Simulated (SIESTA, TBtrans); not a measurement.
# 17 atomic layers of ZnSe(001), Se-terminated, between Pd(100) leads (relaxed at zero bias, lead layers held): electron transport

Aim: how much does the transmission of 17 atomic layers of ZnSe(001), Se-terminated, between Pd(100) leads (relaxed at zero bias, lead layers held) hang on the level of theory, and what does each level cost? The current runs along the third cell vector; the first and last atoms are layers of the leads.

Program: SIESTA 5.4.2 and TBtrans 5.4.2. Level of theory: PBE, numerical atomic orbitals (DZP), PseudoDojo norm-conserving files converted to PSML; other levels are named step by step, in the first sound run; inputs show where later runs differ. Results are calculated unless marked as measured.

In doubt: a PseudoDojo file used here is known to give poor structures and forces, which bears on pressures, cells, forces and phonons.

## Step 1: Starting point

The cell holds 43 atoms: 26 Pd, 9 Se and 8 Zn. Its edges and angles: a = 3.940 Å, b = 3.940 Å, c = 50.809 Å, α = 90.0°, β = 90.0°, γ = 90.0°. Regions: left electrode layer, 8 atoms (8 Pd); scattering region, 27 atoms (10 Pd, 9 Se and 8 Zn); right electrode layer, 8 atoms (8 Pd). The structure's axis is c.

## Step 2: Relaxing the channel

The cell was put together by a script, and a conductance hangs on how the channel binds, so the channel relaxes first, in a cell of fixed length. The input lists the atoms that are held; the electrode layers are among them, since they must match the electrode run.

File RELAX.fdf:

```
SystemLabel RELAX
NumberOfAtoms 43
NumberOfSpecies 3
%block ChemicalSpeciesLabel
  1 46 Pd
  2 34 Se
  3 30 Zn
%endblock ChemicalSpeciesLabel
LatticeConstant 1.0 Ang
%block LatticeVectors
  3.940000 0.000000 0.000000
  0.000000 3.940000 0.000000
  0.000000 0.000000 50.809237
%endblock LatticeVectors
AtomicCoordinatesFormat Ang
%block AtomicCoordinatesAndAtomicSpecies
  0.000000 0.000000 0.985000 1
  1.970000 1.970000 0.985000 1
  1.970000 0.000000 2.955000 1
  0.000000 1.970000 2.955000 1
  0.000000 0.000000 4.925000 1
  1.970000 1.970000 4.925000 1
  1.970000 0.000000 6.895000 1
  0.000000 1.970000 6.895000 1
  0.000000 0.000000 8.865000 1
  1.970000 1.970000 8.865000 1
  1.970000 0.000000 10.835000 1
  0.000000 1.970000 10.835000 1
  0.000000 0.000000 12.637221 2
  1.970000 0.000000 14.110021 3
  1.970000 1.970000 15.582820 2
  0.000000 1.970000 17.055620 3
  0.000000 0.000000 18.528420 2
  1.970000 0.000000 20.001219 3
  1.970000 1.970000 21.474019 2
  0.000000 1.970000 22.946819 3
  0.000000 0.000000 24.419618 2
  1.970000 0.000000 25.892418 3
  1.970000 1.970000 27.365218 2
  0.000000 1.970000 28.838017 3
  0.000000 0.000000 30.310817 2
  1.970000 0.000000 31.783617 3
  1.970000 1.970000 33.256416 2
  0.000000 1.970000 34.729216 3
  0.000000 0.000000 36.202016 2
  1.970000 0.000000 38.004237 1
  0.000000 1.970000 38.004237 1
  0.000000 0.000000 39.974237 1
  1.970000 1.970000 39.974237 1
  1.970000 0.000000 41.944237 1
  0.000000 1.970000 41.944237 1
  0.000000 0.000000 43.914237 1
  1.970000 1.970000 43.914237 1
  1.970000 0.000000 45.884237 1
  0.000000 1.970000 45.884237 1
  0.000000 0.000000 47.854237 1
  1.970000 1.970000 47.854237 1
  1.970000 0.000000 49.824237 1
  0.000000 1.970000 49.824237 1
%endblock AtomicCoordinatesAndAtomicSpecies
XC.Functional GGA
XC.Authors PBE
PAO.BasisSize DZP
PAO.EnergyShift 0.01 Ry
PAO.SplitNorm 0.15
Mesh.Cutoff 200 Ry
ElectronicTemperature 1200 K
Spin non-polarized
MaxSCFIterations 100
SCF.MustConverge false
SCF.DM.Tolerance 0.001
SCF.H.Tolerance 0.01 eV
SCF.Mixer.Method Pulay
SCF.Mixer.Weight 0.1
SCF.Mixer.History 8
WriteMullikenPop 1
%block kgrid.MonkhorstPack
  4 0 0 0.0
  0 4 0 0.0
  0 0 1 0.0
%endblock kgrid.MonkhorstPack
Diag.ParallelOverK true
MD.TypeOfRun Broyden
MD.Steps 14
MD.MaxForceTol 0.1 eV/Ang
MD.MaxDispl 0.15 Ang
Geometry.Must.Converge false
WriteForces true
WriteMDXmol true
%block Geometry.Constraints
  atom [1 -- 8]
  atom [36 -- 43]
%endblock Geometry.Constraints
```

On the command line:

```bash
$ OMP_NUM_THREADS=1 mpirun -n 4 siesta RELAX.fdf > relax.out
```

The log of the run:

```text
[set-up: chosen lines alone; mixer, timer, moment and ruler lines and repeats of a warning are left out throughout]
                           *  WELCOME TO SIESTA  *
reinit: Reading from file RELAX.fdf
reinit: System Label: RELAX
Semicore shell(s) with  8 electrons included in the valence for Pd
Semicore shell(s) with 10 electrons included in the valence for Se
Semicore shell(s) with  8 electrons included in the valence for Zn
%block PAO.Basis                 # Define Basis set
# WARNING: This information might be incomplete!
Pd                    5                    # Species label, number of l-shells
 n=4   0   1                         # n, l, Nzeta
   2.568
   1.000
 n=5   0   2                         # n, l, Nzeta
   7.504      5.540
   1.000      1.000
 n=4   1   1                         # n, l, Nzeta
   2.914
   1.000
 n=5   1   1                         # n, l, Nzeta
   7.504
   1.000
 n=4   2   2                         # n, l, Nzeta
   4.908      3.224
   1.000      1.000
Se                    4                    # Species label, number of l-shells
 n=4   0   2                         # n, l, Nzeta
   4.566      3.195
   1.000      1.000
 n=4   1   2                         # n, l, Nzeta
   5.831      4.139
   1.000      1.000
 n=3   2   1                         # n, l, Nzeta
   2.360
   1.000
 n=4   2   1                         # n, l, Nzeta
   5.831
   1.000
Zn                    5                    # Species label, number of l-shells
 n=3   0   1                         # n, l, Nzeta
   2.063
   1.000
 n=4   0   2                         # n, l, Nzeta
   5.524      3.917
   1.000      1.000
 n=3   1   1                         # n, l, Nzeta
   2.281
   1.000
 n=4   1   1                         # n, l, Nzeta
   5.524
   1.000
 n=3   2   2                         # n, l, Nzeta
   3.525      2.132
   1.000      1.000
%endblock PAO.Basis
siesta: System type = bulk
initatomlists: Number of atoms, orbitals, and projectors:     43   808   774
redata: Spin configuration                          = none
redata: Mesh Cutoff                                 =   200.0000 Ry
redata: Max. number of SCF Iter                     =      100
Total number of electrons:   772.000000
siesta: k-grid: Number of k-points = 11
  [ 1 -- 8 ]
  [ 36 -- 43 ]
                        Begin Broyden opt. move =      0
Attempting to read DM from file... Failed...
InitMesh: MESH = 36 x 36 x 450 = 583200
InitMesh: Mesh cutoff (required, used) =   200.000   216.791 Ry
[...]
iscf     Eharris(eV)        E_KS(eV)     FreeEng(eV)     dDmax    Ef(eV) dHmax(eV)
   scf:    1   -63510.660957  -135232.592960  -135234.966451  1.260272 -1.005777**********
   scf:    2 10549178.897055  3185789.081931  3185787.581717481.732239 30.710682**********
   scf:    3  -843260.412089    86821.515100    86821.014233472.705584  3.484933**********
   scf:    4    98245.971209    21541.215387    21539.951550 28.769376  0.643474**********
   scf:    5  -125350.559138   -57385.117295   -57386.817138  0.713522 -0.177141**********
   scf:    6  -134742.014153   -99440.096956   -99441.811030  0.480553 -0.599182**********
   scf:    7  -108894.792890  -164224.188366  -164225.298033  4.698110 -3.251028662.601510
   scf:    8  -129315.533257  -150054.601773  -150055.328972  0.818937 -3.736349**********
   scf:    9  -152387.070299  -151505.543485  -151506.322578  0.357958 -3.915171**********
   scf:   10  -149275.353207  -150509.407619  -150510.289067  0.395148 -3.907415**********
   scf:   11  -173417.801616  -168647.987466  -168649.056464  0.862713 -3.519154392.600213
   scf:   12  -170517.341156  -169814.930515  -169816.206812  0.263889 -3.690647277.020223
[... 106 or more further cycles, with the geometry moves between them ...]
   scf:    9  -171007.369855  -171007.259145  -171008.904126  0.003670 -3.790818  2.032243
   scf:   10  -171007.296937  -171007.340913  -171008.985215  0.003191 -3.794583  1.007740
   scf:   11  -171005.732260  -171006.801942  -171008.448163  0.009217 -3.797155  6.209064
   scf:   12  -171007.045476  -171006.932622  -171008.578792  0.001142 -3.799129  5.153539
   scf:   13  -171007.346452  -171007.360876  -171009.004124  0.011307 -3.818311  0.282486
   scf:   14  -171007.347626  -171007.356953  -171009.000168  0.001232 -3.819498  0.466411
   scf:   15  -171007.351894  -171007.358957  -171009.002523  0.001524 -3.819056  0.445508
   scf:   16  -171007.361968  -171007.361836  -171009.005363  0.000608 -3.819468  0.082169
   scf:   17  -171007.361700  -171007.361868  -171009.005469  0.000171 -3.819372  0.033985
   scf:   18  -171007.361734  -171007.361820  -171009.005479  0.000185 -3.819850  0.042888
   scf:   19  -171007.361678  -171007.361763  -171009.005470  0.000091 -3.819860  0.051863
   scf:   20  -171007.361715  -171007.361765  -171009.005519  0.000114 -3.819982  0.007746
SCF Convergence by DM+H criterion
max |DM_out - DM_in|         :     0.0001136002
max |H_out - H_in|      (eV) :     0.0077456066
SCF cycle converged after 20 iterations
[...]
siesta: E_KS(eV) =          -171007.3618
[...]
Max    0.078807    constrained
[...]
outcoor: Relaxed atomic coordinates (Ang):
[...]
siesta: Final energy (eV):
siesta:  Band Struct. =  -27001.324543
siesta:       Kinetic =   71582.074029
siesta:       Hartree =  194582.019334
siesta:         Edftu =       0.000000
siesta:       Eso     =       0.000000
siesta:    Ext. field =       0.000000
siesta:         Exch. =  -24389.171451
siesta:         Corr. =   -1409.447651
siesta:     Bulk bias =       0.000000
siesta:   Exch.-corr. =  -25798.619102
siesta:  Ion-electron = -465677.394019
siesta:       Ion-ion =   54304.557993
siesta:       Ekinion =       0.000000
siesta: D3 dispersion =       0.000000
siesta:         Total = -171007.361765
siesta:         Fermi =      -3.819982
[...]
WARNING: BASIS_ENTHALPY and BASIS_HARRIS_ENTHALPY files are deprecated. They will be removed in future releases.
[...]
Job completed
Job completed
```

Run time: 15 min. Hardware: 4 MPI ranks of Arm Neoverse V2, shared host; peak memory 1.4 GiB.

The steps of the relaxation:

```
step  energy less that of the first step (eV)
   1                                   0.0000
   2                                  -0.0361
   3                                  -0.1345
   4                                  -0.1355
```

The atoms that moved most (Å):

```
atom     dx     dy      dz  length
Pd11  0.000  0.000  -0.083   0.083
Pd31  0.000  0.000   0.082   0.082
Pd30  0.000  0.000  -0.080   0.080
Pd12  0.000  0.000   0.079   0.079
Pd10  0.000  0.000  -0.039   0.039
Pd33  0.000  0.000   0.038   0.038
Se13  0.000  0.000  -0.034   0.034
Se29  0.000  0.000   0.032   0.032
```

This step gave:

```
free energy                            : -171009.0055 eV
Fermi energy                           : -3.820 eV
orbitals                               : 808
largest force component on a free atom : 0.07881 eV/Å
geometry steps                         : 5
```

The path lists 4 of the run's 5 geometries; the energy of the last one is missing from the table. From the first geometry to the last the energy changes by -0.143 eV.

## Step 3: One principal layer of the lead

This step: PBE, numerical atomic orbitals (DZP), PseudoDojo norm-conserving files converted to PSML; periodic bulk run (SIESTA 5.4.2).

System of this step: principal layer of the lead. The cell holds 8 atoms: 8 Pd. Its edges and angles: a = 3.940 Å, b = 3.940 Å, c = 7.880 Å, α = 90.0°, β = 90.0°, γ = 90.0°. The structure's axis is c.

First the electrode alone: a periodic run of one principal layer, saved for the self-energies. Its Fermi level is the reference for all that follows.

File ELEC.fdf:

```
SystemLabel ELEC
NumberOfAtoms 8
NumberOfSpecies 3
%block ChemicalSpeciesLabel
  1 46 Pd
  2 34 Se
  3 30 Zn
%endblock ChemicalSpeciesLabel
LatticeConstant 1.0 Ang
%block LatticeVectors
  3.940000 0.000000 0.000000
  0.000000 3.940000 0.000000
  0.000000 0.000000 7.880000
%endblock LatticeVectors
AtomicCoordinatesFormat Ang
%block AtomicCoordinatesAndAtomicSpecies
  0.000000 0.000000 0.985000 1
  1.970000 1.970000 0.985000 1
  1.970000 0.000000 2.955000 1
  0.000000 1.970000 2.955000 1
  0.000000 0.000000 4.925000 1
  1.970000 1.970000 4.925000 1
  1.970000 0.000000 6.895000 1
  0.000000 1.970000 6.895000 1
%endblock AtomicCoordinatesAndAtomicSpecies
XC.Functional GGA
XC.Authors PBE
PAO.BasisSize DZP
PAO.EnergyShift 0.01 Ry
PAO.SplitNorm 0.15
Mesh.Cutoff 300 Ry
ElectronicTemperature 300 K
Spin non-polarized
MaxSCFIterations 200
SCF.MustConverge true
SCF.DM.Tolerance 0.0001
SCF.H.Tolerance 0.001 eV
SCF.Mixer.Method Pulay
SCF.Mixer.Weight 0.05
SCF.Mixer.History 10
WriteMullikenPop 1
%block kgrid.MonkhorstPack
  8 0 0 0.0
  0 8 0 0.0
  0 0 12 0.0
%endblock kgrid.MonkhorstPack
Diag.ParallelOverK true
TS.HS.Save true
TS.DE.Save true
```

On the command line:

```bash
$ OMP_NUM_THREADS=1 mpirun -n 4 siesta ELEC.fdf > periodic.lead.out
```

The log of the run:

```text
[set-up: chosen lines alone; mixer, timer, moment and ruler lines and repeats of a warning are left out throughout]
                           *  WELCOME TO SIESTA  *
reinit: Reading from file ELEC.fdf
reinit: System Label: ELEC
Semicore shell(s) with  8 electrons included in the valence for Pd
Semicore shell(s) with 10 electrons included in the valence for Se
Semicore shell(s) with  8 electrons included in the valence for Zn
%block PAO.Basis                 # Define Basis set
# WARNING: This information might be incomplete!
Pd                    5                    # Species label, number of l-shells
 n=4   0   1                         # n, l, Nzeta
   2.568
   1.000
 n=5   0   2                         # n, l, Nzeta
   7.504      5.540
   1.000      1.000
 n=4   1   1                         # n, l, Nzeta
   2.914
   1.000
 n=5   1   1                         # n, l, Nzeta
   7.504
   1.000
 n=4   2   2                         # n, l, Nzeta
   4.908      3.224
   1.000      1.000
Se                    4                    # Species label, number of l-shells
 n=4   0   2                         # n, l, Nzeta
   4.566      3.195
   1.000      1.000
 n=4   1   2                         # n, l, Nzeta
   5.831      4.139
   1.000      1.000
 n=3   2   1                         # n, l, Nzeta
   2.360
   1.000
 n=4   2   1                         # n, l, Nzeta
   5.831
   1.000
Zn                    5                    # Species label, number of l-shells
 n=3   0   1                         # n, l, Nzeta
   2.063
   1.000
 n=4   0   2                         # n, l, Nzeta
   5.524      3.917
   1.000      1.000
 n=3   1   1                         # n, l, Nzeta
   2.281
   1.000
 n=4   1   1                         # n, l, Nzeta
   5.524
   1.000
 n=3   2   2                         # n, l, Nzeta
   3.525      2.132
   1.000      1.000
%endblock PAO.Basis
siesta: System type = bulk
initatomlists: Number of atoms, orbitals, and projectors:      8   152   144
redata: Spin configuration                          = none
redata: Mesh Cutoff                                 =   300.0000 Ry
redata: Max. number of SCF Iter                     =      200
Total number of electrons:   144.000000
siesta: k-grid: Number of k-points = 424
Attempting to read DM from file... Failed...
InitMesh: MESH = 48 x 48 x 90 = 207360
InitMesh: Mesh cutoff (required, used) =   300.000   360.524 Ry
[...]
iscf     Eharris(eV)        E_KS(eV)     FreeEng(eV)     dDmax    Ef(eV) dHmax(eV)
   scf:    1   -29450.066745   -29485.292289   -29485.331885  0.466571 -4.824968  2.659064
   scf:    2   -29486.029108   -29485.668582   -29485.708199  0.018758 -4.911695  2.321378
   scf:    3   -29487.309479   -29486.851105   -29486.894308  0.125806 -5.512921  0.027051
   scf:    4   -29486.844147   -29486.848242   -29486.892102  0.005801 -5.543916  0.088212
   scf:    5   -29486.850481   -29486.850116   -29486.894755  0.006351 -5.534620  0.002425
   scf:    6   -29486.848281   -29486.849373   -29486.894194  0.002843 -5.549142  0.050518
   scf:    7   -29486.850560   -29486.850156   -29486.894755  0.002949 -5.534422  0.003205
   scf:    8   -29486.850127   -29486.850142   -29486.894756  0.000171 -5.535401  0.000379
mix: Pulay -- inversion failed, > SVD [rank/size] 4 / 7
   scf:    9   -29486.850152   -29486.850147   -29486.894757  0.000037 -5.535517  0.000171
SCF Convergence by DM+H criterion
max |DM_out - DM_in|         :     0.0000367666
max |H_out - H_in|      (eV) :     0.0001705788
SCF cycle converged after 9 iterations
[...]
siesta: E_KS(eV) =           -29486.8501
[...]
Max    0.006461    constrained
[...]
siesta: Final energy (eV):
siesta:  Band Struct. =   -4726.571936
siesta:       Kinetic =    9874.526635
siesta:       Hartree =    5747.681278
siesta:         Edftu =       0.000000
siesta:       Eso     =       0.000000
siesta:    Ext. field =       0.000000
siesta:         Exch. =   -4340.853594
siesta:         Corr. =    -261.008606
siesta:     Bulk bias =       0.000000
siesta:   Exch.-corr. =   -4601.862201
siesta:  Ion-electron =  -22291.705460
siesta:       Ion-ion =  -18215.490399
siesta:       Ekinion =       0.000000
siesta: D3 dispersion =       0.000000
siesta:         Total =  -29486.850147
siesta:         Fermi =      -5.535517
[...]
WARNING: BASIS_ENTHALPY and BASIS_HARRIS_ENTHALPY files are deprecated. They will be removed in future releases.
[...]
Mulliken Atomic Populations:
Atom #   charge [q] valence [e]  Species
     1     0.000000   18.000000  Pd
     2     0.000000   18.000000  Pd
     3     0.000000   18.000000  Pd
     4     0.000000   18.000000  Pd
     5    -0.000000   18.000000  Pd
     6    -0.000000   18.000000  Pd
     7    -0.000000   18.000000  Pd
     8    -0.000000   18.000000  Pd
--------------------
 Total    -0.000000
[...]
Job completed
Job completed
```

It took 27 s on 4 MPI ranks; peak memory 0.89 GiB.

Numbers from this step:

```
free energy                                    : -29486.8948 eV
Fermi energy                                   : -5.536 eV
orbitals                                       : 152
largest coupling past the next principal layer : 0 eV
```

SIESTA lists orbital radii in bohr. The longest on the lead's atoms, 7.50 bohr, is 3.97 Å, so two such orbitals overlap up to 7.94 Å; the nearest atoms of layers two apart are 10.05 Å apart. The projectors of the pseudopotentials let the Hamiltonian reach a little farther than the overlap.

A principal layer may touch only the next one. The stored Hamiltonian has no element past the next layer.

(Continued in part 2 of 3.)

[Logs are printed without paths, hosts, clocks, repeated set-up lines and the standing remarks that a program may print on its own settings, such as how far it seeks lower states.]

[Hosts, paths, dates, database ids (printed as entryN), source tags and the programs' standing remarks are cut or masked in the printed files.]

[The hand estimate by Mott's formula is printed only where it lies within 25 % of the full integral.]
